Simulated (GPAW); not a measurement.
# Work function of a 8-layer slab of Rh(100) at several levels

Aim: the work function of both faces of a 8-layer slab of Rh(100), and its spread over functionals and bases.

Calculated with GPAW 26.7.0; GPAW, PAW setups; slab in vacuum, relaxation, in the first sound run; inputs show where later runs differ.

Most raw output is cut from this account.

## Step 1: Starting point

The cell holds 8 atoms: 8 Rh. Cell: a = 2.687 Å, b = 2.687 Å, c = 31.300 Å, α = 90.0°, β = 90.0°, γ = 90.0°. Vacuum lies along c.

## Step 2: Relaxation

The atoms are relaxed first, since the surface dipole, and with it the work function, follows the positions of the outer layers. The lowest 4 atoms are held at bulk positions and keep their forces.

The input, run.py:

```python
import json
import numpy as np
from ase import Atoms
from ase.constraints import FixAtoms
from ase.optimize import BFGS
from gpaw import GPAW, PW

slab = Atoms(
    ['Rh', 'Rh', 'Rh', 'Rh', 'Rh', 'Rh', 'Rh', 'Rh'],
    positions=[
        [1.34350, 1.34350, 9.00000],
        [0.00000, 0.00000, 10.90000],
        [1.34350, 1.34350, 12.80000],
        [0.00000, 0.00000, 14.70000],
        [1.34350, 1.34350, 16.60000],
        [0.00000, 0.00000, 18.50000],
        [1.34350, 1.34350, 20.40000],
        [0.00000, 0.00000, 22.30000]],
    cell=[[2.68701, 0.0, 0.0], [0.0, 2.68701, 0.0], [0.0, 0.0, 31.3]],
    pbc=[True, True, False])

slab.calc = GPAW(mode=PW(400), xc='PBE', kpts={'size': (12, 12, 1), 'gamma': True},
                 occupations={'name': 'fermi-dirac', 'width': 0.1}, nbands='160%',
                 convergence={'density': 1e-05}, maxiter=200,
                 poissonsolver={'dipolelayer': 'xy'},
                 symmetry={'tolerance': 1e-3, 'extra_ids': [1, 1, 1, 1, 0, 0, 0, 0]}, txt='slab.txt')
result = {}
slab.set_constraint(FixAtoms([0, 1, 2, 3]))
path = []
opt = BFGS(slab, maxstep=0.2)
opt.attach(lambda: path.append((slab.get_potential_energy(), slab.positions.tolist(), slab.get_forces().tolist())))
result['relaxed'] = bool(opt.run(fmax=0.03, steps=40))
result['path'] = path
energy = slab.get_potential_energy()
fermi = slab.calc.get_fermi_level()
v = slab.calc.get_electrostatic_potential().mean((0, 1)) - fermi
n = slab.calc.get_pseudo_density().mean((0, 1))
L = slab.cell[2, 2]
z = np.arange(len(v)) * L / len(v)
low, high = slab.positions[:, 2].min(), slab.positions[:, 2].max()
below, above = np.interp([low - 6.8, high + 6.8], z, v)
slopes = [np.interp(x, z, np.gradient(v, z)) for x in (low - 6.8, high + 6.8)]
eps = np.array([[slab.calc.get_eigenvalues(k, s) for k in range(len(slab.calc.get_ibz_k_points()))]
                for s in range(slab.calc.get_number_of_spins())]) - fermi
top, bottom = eps[eps < 0].max(), eps[eps > 0].min()
dipole = slab.get_dipole_moment()[2]
print(f'energy {energy:.4f} eV, Fermi level {fermi:.4f} eV, dipole {dipole:.5f} e A')
print(f'potential 6.8 A off the faces, from the Fermi level: lower {below:.4f} eV, upper {above:.4f} eV')
print(f'slope of the potential there: lower {slopes[0]:.5f}, upper {slopes[1]:.5f} eV/A')
print(f'nearest levels on the mesh: {top:.4f} and {bottom:.4f} eV')
print('magnetic moment', round(slab.get_magnetic_moment(), 3))
result.update(energy=energy, fermi=fermi, dipole=dipole, below=below, above=above, slopes=slopes, edges=[top, bottom],
              z=z.tolist(), v=v.tolist(), n=n.tolist(), positions=slab.positions.tolist(),
              forces=slab.get_forces(apply_constraint=False).tolist(), moments=slab.get_magnetic_moments().tolist())
json.dump(result, open('result.json', 'w'))
```

Started as:

```bash
> OMP_NUM_THREADS=1 OPENBLAS_NUM_THREADS=1 python run.py
```

Elapsed: 1.6 h, on 1 thread of Arm Neoverse V2, shared host; peak memory 0.39 GiB.

Step by step:

```csv
step,energy less that of the first step (eV),largest force (eV/Å)
1,0.0000,0.5473
2,-0.0046,0.4367
3,-0.0128,0.1525
4,-0.0134,0.1462
5,-0.0217,0.1512
6,-0.0226,0.1800
7,-0.0238,0.1516
8,-0.0244,0.0741
9,-0.0247,0.0799
10,-0.0249,0.0632
11,-0.0250,0.0323
12,-0.0250,0.0164
```

The atoms that moved most (Å):

```csv
atom,dx,dy,dz,length
Rh7,0.000,0.000,0.122,0.122
Rh8,0.000,0.000,0.089,0.089
Rh6,0.000,0.000,0.078,0.078
Rh5,0.000,0.000,0.040,0.040
```

The relaxed structure:

```cif
data_structure
_symmetry_space_group_name_H-M 'P 1'
_symmetry_Int_Tables_number 1
_cell_length_a 2.6870
_cell_length_b 2.6870
_cell_length_c 31.3000
_cell_angle_alpha 90.000
_cell_angle_beta 90.000
_cell_angle_gamma 90.000
_cell_volume 225.99
loop_
_atom_site_label
_atom_site_type_symbol
_atom_site_fract_x
_atom_site_fract_y
_atom_site_fract_z
_atom_site_occupancy
Rh1 Rh 0.50000 0.50000 0.28754 1
Rh2 Rh 0.00000 0.00000 0.34824 1
Rh3 Rh 0.50000 0.50000 0.40895 1
Rh4 Rh 0.00000 0.00000 0.46965 1
Rh5 Rh 0.50000 0.50000 0.53162 1
Rh6 Rh 0.00000 0.00000 0.59355 1
Rh7 Rh 0.50000 0.50000 0.65566 1
Rh8 Rh 0.00000 0.00000 0.71530 1
```

Numbers from this step:

| Quantity | Value |
| --- | --- |
| dipole along the normal | 6.35e-5 e·Å |
| levels nearest the Fermi level on the mesh | -2.38e-4, 0.005310 eV from the Fermi level |
| upper work function | 5.041 eV |
| lower work function | 5.030 eV |

The electrostatic potential energy of an electron (without an applied field's), less the Fermi level, planar mean oscillates, so the rows of the table below give means over windows of 1.92 Å about each position, cut where the curve ends. Its maxima inside the range that stand out by 2 % of the span (Å: eV): 9.9: -2.88, 11.8: -3.17, 13.7: -3.15, 15.7: -2.64, 17.6: -2.70, 19.6: -2.64, 21.5: -3.31. Its minima: 9.0: -21.5, 10.9: -22.1, 12.8: -22.2, 14.7: -22.1, 16.6: -22.0, 18.6: -21.9, 20.5: -22.1, 22.4: -21.7.

Electrostatic potential energy of an electron (without an applied field's), less the Fermi level, planar mean against z; means over each step:

| z (Å) | electrostatic potential energy of an electron (without an applied field's), less the Fermi level, planar mean (eV) |
| --- | --- |
| 0.96 | 5.03 |
| 2.88 | 5.03 |
| 4.80 | 5.03 |
| 6.72 | 4.69 |
| 8.64 | -9.70 |
| 10.56 | -11.7 |
| 12.48 | -11.8 |
| 14.40 | -11.8 |
| 16.32 | -11.6 |
| 18.24 | -11.6 |
| 20.16 | -11.6 |
| 22.08 | -11.5 |
| 24.00 | 3.05 |
| 25.92 | 5.03 |
| 27.84 | 5.04 |
| 29.76 | 5.04 |

The pseudo valence density, planar mean oscillates, so the rows of the table below give means over windows of 1.92 Å about each position, cut where the curve ends. Its maxima inside the range that stand out by 2 % of the span (Å: e/Å³): 8.9: 2.22, 10.9: 2.25, 12.8: 2.27, 14.7: 2.27, 16.6: 2.26, 18.5: 2.24, 20.4: 2.19, 22.4: 2.25. Its minima: 10.0: 0.420, 11.9: 0.423, 13.8: 0.425, 15.8: 0.403, 17.7: 0.399, 19.6: 0.394, 21.5: 0.441.

Pseudo valence density, planar mean against z; means over each step:

| z (Å) | pseudo valence density, planar mean (e/Å³) |
| --- | --- |
| 4.80 | 8.9e-5 |
| 6.72 | 0.0132 |
| 8.64 | 0.980 |
| 10.56 | 1.09 |
| 12.48 | 1.09 |
| 14.40 | 1.09 |
| 16.32 | 1.08 |
| 18.24 | 1.08 |
| 20.16 | 1.08 |
| 22.08 | 1.09 |
| 24.00 | 0.0869 |
| 25.92 | 5.1e-4 |
| 27.84 | 3.8e-6 |

The relaxation lowered the energy of the cell by 0.0250 eV (energies extrapolated to zero smearing; the optimiser's log prints free energies). The largest force left on a free atom is 0.016 eV/Å.

## Step 3: The slab's potential

With the geometry fixed, the planar mean of the potential gives the vacuum level on each side.

This step: GPAW, PAW setups; slab in vacuum (GPAW 26.7.0).

run.py: that of step 2 with these lines changed.

```diff
@@ -3,4 +3,2 @@
 from ase import Atoms
-from ase.constraints import FixAtoms
-from ase.optimize import BFGS
 from gpaw import GPAW, PW
@@ -14,6 +12,6 @@
         [0.00000, 0.00000, 14.70000],
-        [1.34350, 1.34350, 16.60000],
-        [0.00000, 0.00000, 18.50000],
-        [1.34350, 1.34350, 20.40000],
-        [0.00000, 0.00000, 22.30000]],
+        [1.34350, 1.34350, 16.63967],
+        [0.00000, -0.00000, 18.57824],
+        [1.34350, 1.34350, 20.52231],
+        [0.00000, -0.00000, 22.38883]],
     cell=[[2.68701, 0.0, 0.0], [0.0, 2.68701, 0.0], [0.0, 0.0, 31.3]],
@@ -25,10 +23,4 @@
                  poissonsolver={'dipolelayer': 'xy'},
-                 symmetry={'tolerance': 1e-3, 'extra_ids': [1, 1, 1, 1, 0, 0, 0, 0]}, txt='slab.txt')
+                 symmetry={'tolerance': 1e-3}, txt='slab.txt')
 result = {}
-slab.set_constraint(FixAtoms([0, 1, 2, 3]))
-path = []
-opt = BFGS(slab, maxstep=0.2)
-opt.attach(lambda: path.append((slab.get_potential_energy(), slab.positions.tolist(), slab.get_forces().tolist())))
-result['relaxed'] = bool(opt.run(fmax=0.03, steps=40))
-result['path'] = path
 energy = slab.get_potential_energy()
```

Wall time 23 min (1 thread); peak memory 0.39 GiB.

This step gave:

- dipole along the normal: -4.44e-4 e·Å
- levels nearest the Fermi level on the mesh: -2.37e-4, 0.005288 eV from the Fermi level
- lower work function: 5.029 eV

The electrostatic potential energy of an electron (without an applied field's), less the Fermi level, planar mean oscillates, so the rows of the table below give means over windows of 1.92 Å about each position, cut where the curve ends. Its maxima inside the range that stand out by 2 % of the span (Å: eV): 9.9: -2.88, 11.8: -3.17, 13.7: -3.15, 15.7: -2.64, 17.6: -2.70, 19.6: -2.64, 21.5: -3.31. Its minima: 9.0: -21.5, 10.9: -22.1, 12.8: -22.2, 14.7: -22.1, 16.6: -22.0, 18.6: -21.9, 20.5: -22.1, 22.4: -21.7.

Table of electrostatic potential energy of an electron (without an applied field's), less the Fermi level, planar mean by z; means over each step:

(Unchanged from step 2.)

The pseudo valence density, planar mean oscillates, so the rows of the table below give means over windows of 1.92 Å about each position, cut where the curve ends. Its maxima inside the range that stand out by 2 % of the span (Å: e/Å³): 8.9: 2.22, 10.9: 2.25, 12.8: 2.27, 14.7: 2.27, 16.6: 2.26, 18.5: 2.24, 20.4: 2.19, 22.4: 2.25. Its minima: 10.0: 0.420, 11.9: 0.423, 13.8: 0.425, 15.8: 0.403, 17.7: 0.399, 19.6: 0.394, 21.5: 0.441.

Table of pseudo valence density, planar mean by z; means over each step:

z (Å), pseudo valence density, planar mean (e/Å³) and a bar:
```
     4.80       0.00 
     6.72       0.01 
     8.64       0.98 ###########################
    10.56       1.09 ##############################
    12.48       1.09 ##############################
    14.40       1.09 ##############################
    16.32       1.08 ##############################
    18.24       1.08 ##############################
    20.16       1.08 ##############################
    22.08       1.09 ##############################
    24.00       0.09 ##
    25.92       0.00 
    27.84       0.00
```

Force by atom:

| atom | x (eV/Å) | y (eV/Å) | z (eV/Å) | size |
| --- | --- | --- | --- | --- |
| Rh1 | 0.000 | 0.000 | 0.191 | 0.191 |
| Rh2 | 0.000 | 0.000 | -0.550 | 0.550 |
| Rh3 | 0.000 | 0.000 | -0.035 | 0.035 |
| Rh4 | 0.000 | 0.000 | 0.381 | 0.381 |
| Rh5 | 0.000 | 0.000 | -0.010 | 0.010 |
| Rh6 | 0.000 | 0.000 | 0.016 | 0.016 |
| Rh7 | 0.000 | 0.000 | -0.003 | 0.003 |
| Rh8 | 0.000 | 0.000 | 0.002 | 0.002 |

The potential is flat to 6.9e-5 eV/Å where it is read, so the vacuum is wide enough.

## Step 4: Self-consistent run: xc = "vdW-DF2"

The same geometry under vdW-DF2, to see how far the functional moves the levels against the vacuum (the van der Waals functionals take revPBE setups).

run.py: that of step 3 with these lines changed.

```diff
@@ -19,3 +19,3 @@
 
-slab.calc = GPAW(mode=PW(400), xc='PBE', kpts={'size': (12, 12, 1), 'gamma': True},
+slab.calc = GPAW(mode=PW(400), xc='vdW-DF2', kpts={'size': (12, 12, 1), 'gamma': True},
                  occupations={'name': 'fermi-dirac', 'width': 0.1}, nbands='160%',
```

Elapsed: 30 min, on 1 thread; peak memory 0.54 GiB.

Numbers from this step:

```
dipole along the normal                    : -2.99e-4 e·Å
levels nearest the Fermi level on the mesh : -7.09e-4, 0.001062 eV from the Fermi level
upper work function                        : 5.401 eV
lower work function                        : 5.394 eV
```

The electrostatic potential energy of an electron (without an applied field's), less the Fermi level, planar mean oscillates, so the rows of the table below give means over windows of 1.92 Å about each position, cut where the curve ends. Its maxima inside the range that stand out by 2 % of the span (Å: eV): 9.9: -3.20, 11.8: -3.48, 13.7: -3.46, 15.7: -2.95, 17.6: -3.02, 19.6: -2.95, 21.5: -3.62. Its minima: 9.0: -21.6, 10.9: -22.1, 12.8: -22.2, 14.7: -22.2, 16.6: -22.0, 18.6: -21.9, 20.5: -22.2, 22.4: -21.7.

The electrostatic potential energy of an electron (without an applied field's), less the Fermi level, planar mean by z; means over each step:

| z (Å) | electrostatic potential energy of an electron (without an applied field's), less the Fermi level, planar mean (eV) |
| --- | --- |
| 0.96 | 5.39 |
| 2.88 | 5.39 |
| 4.80 | 5.39 |
| 6.72 | 4.98 |
| 8.64 | -9.71 |
| 10.56 | -11.9 |
| 12.48 | -12.0 |
| 14.40 | -12.0 |
| 16.32 | -11.7 |
| 18.24 | -11.7 |
| 20.16 | -11.8 |
| 22.08 | -11.6 |
| 24.00 | 3.24 |
| 25.92 | 5.38 |
| 27.84 | 5.40 |
| 29.76 | 5.40 |

The pseudo valence density, planar mean oscillates, so the rows of the table below give means over windows of 1.92 Å about each position, cut where the curve ends. Its maxima inside the range that stand out by 2 % of the span (Å: e/Å³): 8.9: 2.23, 10.9: 2.26, 12.8: 2.28, 14.7: 2.28, 16.6: 2.27, 18.5: 2.25, 20.4: 2.20, 22.4: 2.26. Its minima: 10.0: 0.413, 11.9: 0.416, 13.8: 0.419, 15.8: 0.396, 17.7: 0.392, 19.6: 0.387, 21.5: 0.435.

Table of pseudo valence density, planar mean by z; means over each step:

```
z (Å)  pseudo valence density, planar mean (e/Å³)
 4.80                                      1.4e-4
 6.72                                      0.0139
 8.64                                       0.980
10.56                                        1.09
12.48                                        1.09
14.40                                        1.09
16.32                                        1.08
18.24                                        1.08
20.16                                        1.08
22.08                                        1.08
24.00                                      0.0870
25.92                                      6.7e-4
27.84                                      8.5e-6
```

Force by atom:

```csv
atom,x (eV/Å),y (eV/Å),z (eV/Å),size
Rh1,0.00,0.00,-1.10,1.10
Rh2,0.00,0.00,-0.51,0.51
Rh3,0.00,0.00,-0.04,0.04
Rh4,0.00,0.00,0.42,0.42
Rh5,0.00,0.00,-0.01,0.01
Rh6,0.00,0.00,0.04,0.04
Rh7,0.00,0.00,-0.10,0.10
Rh8,0.00,0.00,1.35,1.35
```

The upper face's work function is 5.401 eV, against 5.041 eV in the first plane-wave PBE run at this geometry.

## Step 5: Self-consistent run: xc = "LDA"

The same geometry under LDA, to see how far the functional moves the levels against the vacuum.

run.py: that of step 4 with these lines changed.

```diff
@@ -19,3 +19,3 @@
 
-slab.calc = GPAW(mode=PW(400), xc='vdW-DF2', kpts={'size': (12, 12, 1), 'gamma': True},
+slab.calc = GPAW(mode=PW(400), xc='LDA', kpts={'size': (12, 12, 1), 'gamma': True},
                  occupations={'name': 'fermi-dirac', 'width': 0.1}, nbands='160%',
```

Elapsed: 21 min, on 1 thread; peak memory 0.39 GiB.

This step gave:

- dipole along the normal: -3.69e-4 e·Å
- levels nearest the Fermi level on the mesh: -8.20e-4, 0.007250 eV from the Fermi level
- upper work function: 5.418 eV
- lower work function: 5.409 eV

The electrostatic potential energy of an electron (without an applied field's), less the Fermi level, planar mean oscillates, so the rows of the table below give means over windows of 1.92 Å about each position, cut where the curve ends. Its maxima inside the range that stand out by 2 % of the span (Å: eV): 9.9: -2.51, 11.8: -2.81, 13.7: -2.78, 15.7: -2.27, 17.6: -2.33, 19.6: -2.27, 21.5: -2.94. Its minima: 9.0: -21.3, 10.9: -21.8, 12.8: -21.9, 14.7: -21.9, 16.6: -21.8, 18.6: -21.7, 20.5: -21.9, 22.4: -21.5.

Electrostatic potential energy of an electron (without an applied field's), less the Fermi level, planar mean against z; means over each step:

| z (Å) | electrostatic potential energy of an electron (without an applied field's), less the Fermi level, planar mean (eV) |
| --- | --- |
| 0.96 | 5.41 |
| 2.88 | 5.41 |
| 4.80 | 5.41 |
| 6.72 | 5.08 |
| 8.64 | -9.40 |
| 10.56 | -11.4 |
| 12.48 | -11.5 |
| 14.40 | -11.5 |
| 16.32 | -11.3 |
| 18.24 | -11.3 |
| 20.16 | -11.3 |
| 22.08 | -11.2 |
| 24.00 | 3.43 |
| 25.92 | 5.41 |
| 27.84 | 5.42 |
| 29.76 | 5.42 |

The upper face's work function is 5.418 eV, against 5.041 eV in the first plane-wave PBE run at this geometry.

## Step 6: OptPBE vdW: xc = "optPBE-vdW"

The same geometry under optPBE-vdW, to see how far the functional moves the levels against the vacuum (the van der Waals functionals take revPBE setups).

run.py: that of step 5 with these lines changed.

```diff
@@ -19,3 +19,3 @@
 
-slab.calc = GPAW(mode=PW(400), xc='LDA', kpts={'size': (12, 12, 1), 'gamma': True},
+slab.calc = GPAW(mode=PW(400), xc='optPBE-vdW', kpts={'size': (12, 12, 1), 'gamma': True},
                  occupations={'name': 'fermi-dirac', 'width': 0.1}, nbands='160%',
```

Run time: 24 min. Hardware: 1 thread; peak memory 0.54 GiB.

Numbers from this step:

- dipole along the normal: -4.37e-4 e·Å
- levels nearest the Fermi level on the mesh: -0.001418, 0.004381 eV from the Fermi level
- upper work function: 5.213 eV
- lower work function: 5.202 eV

The upper face's work function is 5.213 eV, against 5.041 eV in the first plane-wave PBE run at this geometry.

## Step 7: Self-consistent run: xc = "RPBE"

The same geometry under RPBE, to see how far the functional moves the levels against the vacuum.

run.py: that of step 6 with these lines changed.

```diff
@@ -19,3 +19,3 @@
 
-slab.calc = GPAW(mode=PW(400), xc='optPBE-vdW', kpts={'size': (12, 12, 1), 'gamma': True},
+slab.calc = GPAW(mode=PW(400), xc='RPBE', kpts={'size': (12, 12, 1), 'gamma': True},
                  occupations={'name': 'fermi-dirac', 'width': 0.1}, nbands='160%',
```

Elapsed: 24 min, on 1 thread; peak memory 0.39 GiB.

This step gave:

```
dipole along the normal                    : -4.59e-4 e·Å
levels nearest the Fermi level on the mesh : -0.006092, 4.21e-4 eV from the Fermi level
upper work function                        : 4.863 eV
lower work function                        : 4.851 eV
```

The upper face's work function is 4.863 eV, against 5.041 eV in the first plane-wave PBE run at this geometry.

## Step 8: Self-consistent run: xc = "revPBE"

The same geometry under revPBE, to see how far the functional moves the levels against the vacuum.

run.py: that of step 7 with these lines changed.

```diff
@@ -19,3 +19,3 @@
 
-slab.calc = GPAW(mode=PW(400), xc='RPBE', kpts={'size': (12, 12, 1), 'gamma': True},
+slab.calc = GPAW(mode=PW(400), xc='revPBE', kpts={'size': (12, 12, 1), 'gamma': True},
                  occupations={'name': 'fermi-dirac', 'width': 0.1}, nbands='160%',
```

Run time: 23 min. Hardware: 1 thread; peak memory 0.39 GiB.

Numbers from this step:

| Item | Value |
| --- | --- |
| dipole along the normal | -3.56e-4 e·Å |
| levels nearest the Fermi level on the mesh | -0.005067, 2.10e-4 eV from the Fermi level |
| upper work function | 4.887 eV |
| lower work function | 4.878 eV |

The upper face's work function is 4.887 eV, against 5.041 eV in the first plane-wave PBE run at this geometry.

## Step 9: Cost and result by level

Times are for 1 thread of Arm Neoverse V2, shared host. Results by setting:

```csv
no.,run,upper work function (eV),lower work function (eV),time,memory (GiB)
1,pw,5.041,5.029,23 min,0.39
2,vdW DF2,5.401,5.394,30 min,0.54
3,LDA,5.418,5.409,21 min,0.39
4,optPBE vdW,5.213,5.202,24 min,0.54
5,RPBE,4.863,4.851,24 min,0.39
6,revPBE,4.887,4.878,23 min,0.39
```

(Continued in part 2 of 2.)

[Logs are printed without paths, hosts, clocks, repeated set-up lines and the standing remarks that a program may print on its own settings, such as how far it seeks lower states.]

[Hosts, paths, dates, database ids (printed as entryN), source tags and the programs' standing remarks are cut or masked in the printed files.]
